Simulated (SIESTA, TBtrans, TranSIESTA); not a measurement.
# Green-function transport: Mo chain with one bond drawn out by 0.3 Å, first of a series, part 3 of 3

Aim: the trend of the conductance over a series that starts from Mo chain with one bond drawn out by 0.3 Å. The current runs along the third cell vector; the first and last atoms are layers of the leads.

SIESTA 5.4.2, TranSIESTA 5.4.2 and TBtrans 5.4.2; PBE, numerical atomic orbitals (SZP), PseudoDojo norm-conserving files converted to PSML; Green functions with half-infinite leads (the session's first sound run).

So far, transmission at the Fermi level: step 4 (transmission at zero bias, case stretch 0.3 Å) 4.93; step 6 (another cell, case stretch 0.7 Å) 2.62; step 8 (another cell, case stretch 1.2 Å) 1.36.

## Step 9: Self-consistent junction, 0 V, case stretch 1.8 Å

This step: PBE, numerical atomic orbitals (SZP), PseudoDojo norm-conserving files converted to PSML; open system by non-equilibrium Green functions (TranSIESTA 5.4.2).

Changed here: stretch 1.8 Å.

DEV.fdf

```
SystemLabel DEV
NumberOfAtoms 12
NumberOfSpecies 1
%block ChemicalSpeciesLabel
  1 42 Mo
%endblock ChemicalSpeciesLabel
LatticeConstant 1.0 Ang
%block LatticeVectors
  9.000000 0.000000 0.000000
  0.000000 9.000000 0.000000
  0.000000 0.000000 28.800000
%endblock LatticeVectors
AtomicCoordinatesFormat Ang
%block AtomicCoordinatesAndAtomicSpecies
  4.500000 4.500000 1.125000 1
  4.500000 4.500000 3.375000 1
  4.500000 4.500000 5.625000 1
  4.500000 4.500000 7.875000 1
  4.500000 4.500000 10.125000 1
  4.500000 4.500000 12.375000 1
  4.500000 4.500000 16.425000 1
  4.500000 4.500000 18.675000 1
  4.500000 4.500000 20.925000 1
  4.500000 4.500000 23.175000 1
  4.500000 4.500000 25.425000 1
  4.500000 4.500000 27.675000 1
%endblock AtomicCoordinatesAndAtomicSpecies
XC.Functional GGA
XC.Authors PBE
PAO.BasisSize SZP
PAO.EnergyShift 0.01 Ry
PAO.SplitNorm 0.15
Mesh.Cutoff 300 Ry
ElectronicTemperature 300 K
Spin non-polarized
MaxSCFIterations 200
SCF.MustConverge true
SCF.DM.Tolerance 0.002
SCF.H.Tolerance 0.03 eV
TS.SCF.DM.Tolerance 0.0001
TS.SCF.H.Tolerance 2.205e-04 Ry
SCF.Mixer.Method Pulay
SCF.Mixer.Weight 0.1
SCF.Mixer.History 10
WriteMullikenPop 1
%block kgrid.MonkhorstPack
  1 0 0 0.0
  0 1 0 0.0
  0 0 6 0.0
%endblock kgrid.MonkhorstPack
%block TS.Elecs
  Left
  Right
%endblock TS.Elecs
%block TS.Elec.Left
  HS ELEC.TSHS
  DM-init bulk
  chemical-potential Left
  semi-inf-direction -A3
  electrode-position 1
  bulk true
  Eta 0.0001 eV
  Out-of-core true
  tbt.Out-of-core false
%endblock TS.Elec.Left
%block TS.Elec.Right
  HS ELEC.TSHS
  DM-init bulk
  chemical-potential Right
  semi-inf-direction +A3
  electrode-position end -1
  bulk true
  Eta 0.0001 eV
  Out-of-core true
  tbt.Out-of-core false
%endblock TS.Elec.Right
%block TS.ChemPots
  Left
  Right
%endblock TS.ChemPots
%block TS.ChemPot.Left
  mu V/2
  contour.eq
    begin
      C-Left
      T-Left
    end
%endblock TS.ChemPot.Left
%block TS.Contour.C-Left
  part circle
  from -80.0 eV + V/2 to -10 kT + V/2
  points 40
  method g-legendre
%endblock TS.Contour.C-Left
%block TS.Contour.T-Left
  part tail
  from prev to inf
  points 10
  method g-fermi
%endblock TS.Contour.T-Left
%block TS.ChemPot.Right
  mu -V/2
  contour.eq
    begin
      C-Right
      T-Right
    end
%endblock TS.ChemPot.Right
%block TS.Contour.C-Right
  part circle
  from -80.0 eV - V/2 to -10 kT - V/2
  points 40
  method g-legendre
%endblock TS.Contour.C-Right
%block TS.Contour.T-Right
  part tail
  from prev to inf
  points 10
  method g-fermi
%endblock TS.Contour.T-Right
TS.Elecs.Neglect.Principal true
TS.Contours.Eq.Pole 2.5 eV
%block TS.Contours.nEq
  neq
%endblock TS.Contours.nEq
%block TS.Contour.nEq.neq
  part line
  from -|V|/2 - 5 kT to |V|/2 + 5 kT
  delta 0.02 eV
  method mid-rule
%endblock TS.Contour.nEq.neq
SaveElectrostaticPotential true
DM.UseSaveDM true
SolutionMethod transiesta
TS.Voltage 0 eV
TS.SCF.dQ.Converge false
TS.Contours.nEq.Eta 0.005 eV
```

Started as:

```sh
$ OMP_NUM_THREADS=1 mpirun -n 2 siesta DEV.fdf > s3.scf0.out
```

The program printed:

```text
[...]
initatomlists: Number of atoms, orbitals, and projectors:     12   156   216
siesta: k-grid: Number of k-points = 4
ts: Voltage                                         =    0.0000 Volts
Attempting to read DM, EDM from TSDE file... Failed...
Attempting to read DM from file... Failed...
InitMesh: MESH = 96 x 96 x 320 = 2949120
[...]
iscf     Eharris(eV)        E_KS(eV)     FreeEng(eV)     dDmax    Ef(eV) dHmax(eV)
[...]
ts-scf:   11   -29626.733724   -29626.729488   -29626.729488  0.001120 -3.953686  0.039337
[...]
ts-q:    55.143    55.163     0.849    55.163     0.849  0.421E-02
ts-scf:   14   -29626.717768   -29626.719291   -29626.719291  0.000039 -3.953686  0.000593
[...]
SCF Convergence by DM+H criterion
max |DM_out - DM_in|         :     0.0000391323
max |H_out - H_in|      (eV) :     0.0005929335
     Q(TS) - Q(dev)          :     0.0042144291
SCF cycle converged after 14 iterations
Total charge                  [Q]  :    168.00421
Excess charge                [dQ]  :  4.21443E-03
siesta:         Total =  -22874.475138
siesta:         Fermi =      -3.953686
dhscf: Vacuum level (max, mean) =   -0.012186   -0.069644 eV
Job completed
```

The job ended after 53 s (2 MPI ranks of Arm Neoverse V2, shared host; peak memory 0.77 GiB).

The open region is not held to a fixed charge; it ends 0.0042 electron over neutrality, which is small. The largest force on an atom between the electrode layers and over 3 Å from them is 3.0 eV/Å, so this geometry lies far from its minimum at this level.

## Step 10: T(E) at 0 V, case stretch 1.8 Å

This step: PBE, numerical atomic orbitals (SZP), PseudoDojo norm-conserving files converted to PSML; open system by non-equilibrium Green functions (TBtrans 5.4.2).

TBT.fdf

```
TS.Voltage 0 eV
%block TBT.k
  1 0 0 0.0
  0 1 0 0.0
  0 0 1 0.0
%endblock TBT.k
%block TBT.Contour.line
  from -2.0125 eV to 2.0125 eV
  delta 0.025 eV
  method mid-rule
%endblock TBT.Contour.line
TBT.T.Bulk true
TBT.DOS.Gf true
TBT.T.Eig 3
TBT.Elecs.Eta 0.0001 eV
TBT.DOS.A true
TBT.Current.Orb true
%include DEV.fdf
```

Started as:

```sh
$ OMP_NUM_THREADS=1 mpirun -n 2 tbtrans TBT.fdf > s3.tbt0.out
```

The program printed:

```text
[set-up: chosen lines alone; mixer, timer, moment and ruler lines and repeats of a warning are left out throughout]
                           *  WELCOME TO TBtrans  *
reinit: Reading from file TBT.fdf
reinit: System Label: DEV
tbt: Number of transport k-points = 1
tbt: Electronic temperature (reference)             =  300.0000 K
tbt: No applied bias
tbt:           >> Electrodes <<
tbt: >> Left
tbt:   Chemical shift                               =    0.000000 eV
tbt:   Electronic temperature                       =  300.000000 K
[...]
tbt:   Chemical shift                               =    0.000000 eV
tbt:   Electronic temperature                       =  300.000000 K
tbt:   Electrode self-energy imaginary Eta          =  0.1000E-03 eV
ts:              >> TBtrans contour <<
 Left principal cell is perfect!
 Right principal cell is perfect!
Region (4): [A]-device
  [ 5 -- 8 ]
  [ 1 -- 4 ]
  [ 5 -- 7 ]
  [ 9 -- 12 ]
  [ 6 -- 8 ]
Region (3): [TRI] device region
tbt: [memory] sum of electrode and sparse: 528.750 kB
tbt: Estimated file size of DEV.TBT.nc: 1.338 MB
[...]
Currents (ensure entire Fermi function window):
Left -> Right, V [V] / I [A]:  0.00000     V /  0.00000     A
Left -> Right, V [V] / P [W]:  0.00000     V /  0.00000     W
```

Run time: 2.2 s. Hardware: 2 MPI ranks; peak memory 0.2 GiB.

One spin. Table of transmission by energy, zero at the Fermi level:

```tsv
energy (eV)	transmission
-2.000	0.0960
-1.900	0.105
-1.800	0.116
-1.700	0.128
-1.600	0.145
-1.500	0.239
-1.400	0.335
-1.300	0.407
-1.200	0.474
-1.100	0.538
-1.000	0.597
-0.900	0.652
-0.800	0.702
-0.700	0.746
-0.600	0.784
-0.500	0.817
-0.400	0.844
-0.300	0.867
-0.200	0.886
-0.100	0.901
0.000	0.914
0.100	0.925
0.200	0.935
0.300	0.945
0.400	0.953
0.500	0.962
0.600	0.970
0.700	0.979
0.800	0.988
0.900	0.996
1.000	1.01
1.100	1.01
1.200	1.02
1.300	1.03
1.400	1.04
1.500	1.05
1.600	1.06
1.700	1.07
1.800	1.08
1.900	1.08
2.000	1.07
```

The conductance is 0.914 G0, 0.19 times that of the case stretch 0.3 Å. The largest eigenchannels at the Fermi level pass 0.87, 0.019 and 0.019.

## Step 11: The junction at zero bias, case stretch 2.5 Å

This step: PBE, numerical atomic orbitals (SZP), PseudoDojo norm-conserving files converted to PSML; open system by non-equilibrium Green functions (TranSIESTA 5.4.2).

Changed here: stretch 2.5 Å.

DEV.fdf, as its differences from that of step 9:

```diff
@@ -10,3 +10,3 @@
   0.000000 9.000000 0.000000
-  0.000000 0.000000 28.800000
+  0.000000 0.000000 29.500000
 %endblock LatticeVectors
@@ -20,8 +20,8 @@
   4.500000 4.500000 12.375000 1
-  4.500000 4.500000 16.425000 1
-  4.500000 4.500000 18.675000 1
-  4.500000 4.500000 20.925000 1
-  4.500000 4.500000 23.175000 1
-  4.500000 4.500000 25.425000 1
-  4.500000 4.500000 27.675000 1
+  4.500000 4.500000 17.125000 1
+  4.500000 4.500000 19.375000 1
+  4.500000 4.500000 21.625000 1
+  4.500000 4.500000 23.875000 1
+  4.500000 4.500000 26.125000 1
+  4.500000 4.500000 28.375000 1
 %endblock AtomicCoordinatesAndAtomicSpecies
```

Started as:

```sh
$ OMP_NUM_THREADS=1 mpirun -n 2 siesta DEV.fdf > s4.scf0.out
```

The program printed:

```text
[...]
initatomlists: Number of atoms, orbitals, and projectors:     12   156   216
siesta: k-grid: Number of k-points = 4
ts: Voltage                                         =    0.0000 Volts
Attempting to read DM, EDM from TSDE file... Failed...
Attempting to read DM from file... Failed...
InitMesh: MESH = 96 x 96 x 320 = 2949120
[...]
iscf     Eharris(eV)        E_KS(eV)     FreeEng(eV)     dDmax    Ef(eV) dHmax(eV)
[...]
ts-scf:   12   -29627.112957   -29627.018679   -29627.018679  0.001825 -3.930214  0.113439
[...]
ts-q:    55.145    55.163     0.848    55.163     0.848  0.424E-02
ts-scf:   15   -29626.968925   -29626.968501   -29626.968501  0.000044 -3.930214  0.000739
[...]
SCF Convergence by DM+H criterion
max |DM_out - DM_in|         :     0.0000440507
max |H_out - H_in|      (eV) :     0.0007393774
     Q(TS) - Q(dev)          :     0.0042412512
SCF cycle converged after 15 iterations
Total charge                  [Q]  :    168.00424
Excess charge                [dQ]  :  4.24125E-03
siesta:         Total =  -22874.724349
siesta:         Fermi =      -3.930214
dhscf: Vacuum level (max, mean) =   -0.012523   -0.099544 eV
Job completed
```

Wall time 51 s (2 MPI ranks); peak memory 0.77 GiB.

The open region is not held to a fixed charge; it ends 0.0042 electron over neutrality, which is small. The largest force on an atom between the electrode layers and over 3 Å from them is 3.4 eV/Å, so this geometry lies far from its minimum at this level.

## Step 12: T(E) at 0 V, case stretch 2.5 Å

This step: PBE, numerical atomic orbitals (SZP), PseudoDojo norm-conserving files converted to PSML; open system by non-equilibrium Green functions (TBtrans 5.4.2).

TBT.fdf is that of step 10.

Started as:

```sh
$ OMP_NUM_THREADS=1 mpirun -n 2 tbtrans TBT.fdf > s4.tbt0.out
```

The program printed:

```text
[set-up: chosen lines alone; mixer, timer, moment and ruler lines and repeats of a warning are left out throughout]
                           *  WELCOME TO TBtrans  *
reinit: Reading from file TBT.fdf
reinit: System Label: DEV
tbt: Number of transport k-points = 1
tbt: Electronic temperature (reference)             =  300.0000 K
tbt: No applied bias
tbt:           >> Electrodes <<
tbt: >> Left
tbt:   Chemical shift                               =    0.000000 eV
tbt:   Electronic temperature                       =  300.000000 K
[...]
tbt:   Chemical shift                               =    0.000000 eV
tbt:   Electronic temperature                       =  300.000000 K
tbt:   Electrode self-energy imaginary Eta          =  0.1000E-03 eV
ts:              >> TBtrans contour <<
 Left principal cell is perfect!
 Right principal cell is perfect!
Region (4): [A]-device
  [ 5 -- 8 ]
  [ 1 -- 4 ]
  [ 5 -- 7 ]
  [ 9 -- 12 ]
  [ 6 -- 8 ]
Region (3): [TRI] device region
tbt: [memory] sum of electrode and sparse: 527.734 kB
tbt: Estimated file size of DEV.TBT.nc: 1.326 MB
[...]
Currents (ensure entire Fermi function window):
Left -> Right, V [V] / I [A]:  0.00000     V /  0.00000     A
Left -> Right, V [V] / P [W]:  0.00000     V /  0.00000     W
```

Run time: 2.2 s. Hardware: 2 MPI ranks; peak memory 0.2 GiB.

One spin. The transmission by energy, zero at the Fermi level:

```tsv
energy (eV)	transmission
-2.000	0.0198
-1.900	0.0218
-1.800	0.0240
-1.700	0.0265
-1.600	0.0299
-1.500	0.0551
-1.400	0.0862
-1.300	0.112
-1.200	0.138
-1.100	0.166
-1.000	0.197
-0.900	0.230
-0.800	0.265
-0.700	0.300
-0.600	0.335
-0.500	0.369
-0.400	0.401
-0.300	0.429
-0.200	0.455
-0.100	0.478
0.000	0.498
0.100	0.516
0.200	0.533
0.300	0.548
0.400	0.563
0.500	0.578
0.600	0.592
0.700	0.606
0.800	0.620
0.900	0.634
1.000	0.649
1.100	0.664
1.200	0.678
1.300	0.693
1.400	0.708
1.500	0.723
1.600	0.737
1.700	0.752
1.800	0.765
1.900	0.777
2.000	0.787
```

The conductance is 0.498 G0, 0.10 times that of the case stretch 0.3 Å. At the Fermi level one eigenchannel carries it, with T = 0.50.

## Step 13: The junction at zero bias, case stretch 3.2 Å

This step: PBE, numerical atomic orbitals (SZP), PseudoDojo norm-conserving files converted to PSML; open system by non-equilibrium Green functions (TranSIESTA 5.4.2).

Changed here: stretch 3.2 Å.

DEV.fdf, as its differences from that of step 11:

```diff
@@ -10,3 +10,3 @@
   0.000000 9.000000 0.000000
-  0.000000 0.000000 29.500000
+  0.000000 0.000000 30.200000
 %endblock LatticeVectors
@@ -20,8 +20,8 @@
   4.500000 4.500000 12.375000 1
-  4.500000 4.500000 17.125000 1
-  4.500000 4.500000 19.375000 1
-  4.500000 4.500000 21.625000 1
-  4.500000 4.500000 23.875000 1
-  4.500000 4.500000 26.125000 1
-  4.500000 4.500000 28.375000 1
+  4.500000 4.500000 17.825000 1
+  4.500000 4.500000 20.075000 1
+  4.500000 4.500000 22.325000 1
+  4.500000 4.500000 24.575000 1
+  4.500000 4.500000 26.825000 1
+  4.500000 4.500000 29.075000 1
 %endblock AtomicCoordinatesAndAtomicSpecies
@@ -48,3 +48,3 @@
   0 1 0 0.0
-  0 0 6 0.0
+  0 0 5 0.0
 %endblock kgrid.MonkhorstPack
```

Started as:

```sh
$ OMP_NUM_THREADS=1 mpirun -n 2 siesta DEV.fdf > s5.scf0.out
```

The program printed:

```text
[...]
initatomlists: Number of atoms, orbitals, and projectors:     12   156   216
siesta: k-grid: Number of k-points = 3
ts: Voltage                                         =    0.0000 Volts
Attempting to read DM, EDM from TSDE file... Failed...
Attempting to read DM from file... Failed...
InitMesh: MESH = 96 x 96 x 320 = 2949120
[...]
iscf     Eharris(eV)        E_KS(eV)     FreeEng(eV)     dDmax    Ef(eV) dHmax(eV)
[...]
ts-scf:   13   -29627.184372   -29627.142470   -29627.142470  0.001323 -3.900336  0.003630
[...]
ts-q:    55.146    55.163     0.849    55.163     0.849  0.770E-02
ts-scf:   16   -29627.141039   -29627.140809   -29627.140809  0.000053 -3.900336  0.000478
[...]
SCF Convergence by DM+H criterion
max |DM_out - DM_in|         :     0.0000525914
max |H_out - H_in|      (eV) :     0.0004778376
     Q(TS) - Q(dev)          :     0.0077030309
SCF cycle converged after 16 iterations
Total charge                  [Q]  :    168.00770
Excess charge                [dQ]  :  7.70303E-03
siesta:         Total =  -22874.896656
siesta:         Fermi =      -3.900336
dhscf: Vacuum level (max, mean) =   -0.010277   -0.129623 eV
Job completed
```

Run time: 51 s. Hardware: 2 MPI ranks; peak memory 0.77 GiB.

The open region is not held to a fixed charge; it ends 0.0077 electron over neutrality, which is small. The largest force on an atom between the electrode layers and over 3 Å from them is 3.5 eV/Å, so this geometry lies far from its minimum at this level.

## Step 14: T(E) at 0 V, case stretch 3.2 Å

This step: PBE, numerical atomic orbitals (SZP), PseudoDojo norm-conserving files converted to PSML; open system by non-equilibrium Green functions (TBtrans 5.4.2).

TBT.fdf is that of step 12.

Started as:

```sh
$ OMP_NUM_THREADS=1 mpirun -n 2 tbtrans TBT.fdf > s5.tbt0.out
```

The program printed:

```text
[set-up: chosen lines alone; mixer, timer, moment and ruler lines and repeats of a warning are left out throughout]
                           *  WELCOME TO TBtrans  *
reinit: Reading from file TBT.fdf
reinit: System Label: DEV
tbt: Number of transport k-points = 1
tbt: Electronic temperature (reference)             =  300.0000 K
tbt: No applied bias
tbt:           >> Electrodes <<
tbt: >> Left
tbt:   Chemical shift                               =    0.000000 eV
tbt:   Electronic temperature                       =  300.000000 K
[...]
tbt:   Chemical shift                               =    0.000000 eV
tbt:   Electronic temperature                       =  300.000000 K
tbt:   Electrode self-energy imaginary Eta          =  0.1000E-03 eV
ts:              >> TBtrans contour <<
 Left principal cell is perfect!
 Right principal cell is perfect!
Region (4): [A]-device
  [ 5 -- 8 ]
  [ 1 -- 4 ]
  [ 5 -- 6 ]
  [ 9 -- 12 ]
  [ 7 -- 8 ]
Region (3): [TRI] device region
tbt: [memory] sum of electrode and sparse: 510.812 kB
tbt: Estimated file size of DEV.TBT.nc: 1.150 MB
[...]
Currents (ensure entire Fermi function window):
Left -> Right, V [V] / I [A]:  0.00000     V /  0.00000     A
Left -> Right, V [V] / P [W]:  0.00000     V /  0.00000     W
```

Elapsed: 2.2 s, on 2 MPI ranks; peak memory 0.2 GiB.

One spin. The transmission by energy, zero at the Fermi level:

```tsv
energy (eV)	transmission
-2.000	0.00298
-1.800	0.00364
-1.600	0.00460
-1.400	0.0193
-1.200	0.0319
-1.000	0.0474
-0.800	0.0677
-0.600	0.0919
-0.400	0.118
-0.200	0.142
0.000	0.164
0.200	0.183
0.400	0.201
0.600	0.219
0.800	0.237
1.000	0.258
1.200	0.279
1.400	0.303
1.600	0.327
1.800	0.352
2.000	0.375
```

The conductance is 0.164 G0, 0.033 times that of the case stretch 0.3 Å. At the Fermi level one eigenchannel carries it, with T = 0.16. The thermopower is negative, since T(E) rises through the Fermi level.

## Step 15: Side by side

Results by setting:

```tsv
case	conductance (G₀)	thermopower (μV/K)
stretch 0.3 Å	4.924	0.2258
stretch 0.7 Å	2.617	0.2061
stretch 1.2 Å	1.358	-0.3043
stretch 1.8 Å	0.9140	-0.9664
stretch 2.5 Å	0.4976	-2.843
stretch 3.2 Å	0.1639	-4.554
```

The runs together. Table of transmission by energy, zero at the Fermi level:

```tsv
energy (eV)	stretch 0.3 Å	stretch 0.7 Å	stretch 1.2 Å	stretch 1.8 Å	stretch 2.5 Å	stretch 3.2 Å
-2.000	2.27	1.07	0.372	0.0960	0.0198	0.00298
-1.800	2.35	1.18	0.438	0.116	0.0240	0.00364
-1.600	2.44	1.32	0.539	0.145	0.0299	0.00460
-1.400	2.89	1.58	0.881	0.335	0.0862	0.0193
-1.200	3.11	1.70	1.01	0.474	0.138	0.0319
-1.000	3.23	1.81	1.10	0.597	0.197	0.0474
-0.800	3.30	1.89	1.16	0.702	0.265	0.0677
-0.600	4.30	2.14	1.22	0.784	0.335	0.0919
-0.400	4.78	2.43	1.29	0.844	0.401	0.118
-0.200	4.92	2.59	1.34	0.886	0.455	0.142
-0.100	4.93	2.62	1.35	0.901	0.478	0.153
-0.050	4.93	2.62	1.36	0.908	0.488	0.159
0.000	4.93	2.62	1.36	0.914	0.498	0.164
0.200	4.87	2.58	1.37	0.935	0.533	0.183
0.400	4.79	2.54	1.37	0.953	0.563	0.201
0.600	4.69	2.52	1.39	0.970	0.592	0.219
0.800	4.59	2.50	1.40	0.988	0.620	0.237
1.000	4.47	2.49	1.42	1.01	0.649	0.258
1.200	4.25	2.47	1.44	1.02	0.678	0.279
1.400	3.53	2.39	1.45	1.04	0.708	0.303
1.600	3.54	2.43	1.48	1.06	0.737	0.327
1.800	3.55	2.46	1.50	1.08	0.765	0.352
2.000	3.55	2.46	1.47	1.07	0.787	0.375
```

## Step 16: Trend over the series

This step: conductance over a series of junctions (SIESTA post-processed).

The members are gathered to read the trend.

The conductance by stretch:

```tsv
stretch (Å)	conductance (G0 = 2e²/h, a cell)
0.30	4.92
0.70	2.62
1.20	1.36
1.80	0.914
2.50	0.498
3.20	0.164
```

Thermopower against stretch:

```tsv
stretch (Å)	thermopower (μV/K)
0.30	0.226
0.70	0.206
1.20	-0.304
1.80	-0.966
2.50	-2.84
3.20	-4.55
```

## Step 17: What came out

```json
{
 "conductance, stretch 0.3 Å": "4.92 G₀",
 "conductance, stretch 3.2 Å": "0.164 G₀"
}
```

The conductance goes from 4.92 to 0.164 G0 as the stretch goes from 0.3 to 3.2 Å, falling at every step. In the case stretch 0.3 Å the junction passes 82 % of what the lead's channels allow. The geometry stands as built, unrelaxed; at zero bias the first case bears forces up to 0.50 eV/Å on atoms away from the electrode layers. No spin polarisation was allowed, although thin structures of Mo can carry moments. The leads are evenly spaced chains of single atoms, an idealisation: real ones can dimerise or buckle, and some carry moments. Of the session's 19 records, 5 are not shown: repeated electrode runs and relaxations, cycles of the same form as earlier ones, some side tests of settings, or summaries that rest on unsound runs.

[Logs are printed without paths, hosts, clocks, repeated set-up lines and the standing remarks that a program may print on its own settings, such as how far it seeks lower states.]

[Hosts, paths, dates, database ids (printed as entryN), source tags and the programs' standing remarks are cut or masked in the printed files.]

[The hand estimate by Mott's formula is printed only where it lies within 25 % of the full integral.]
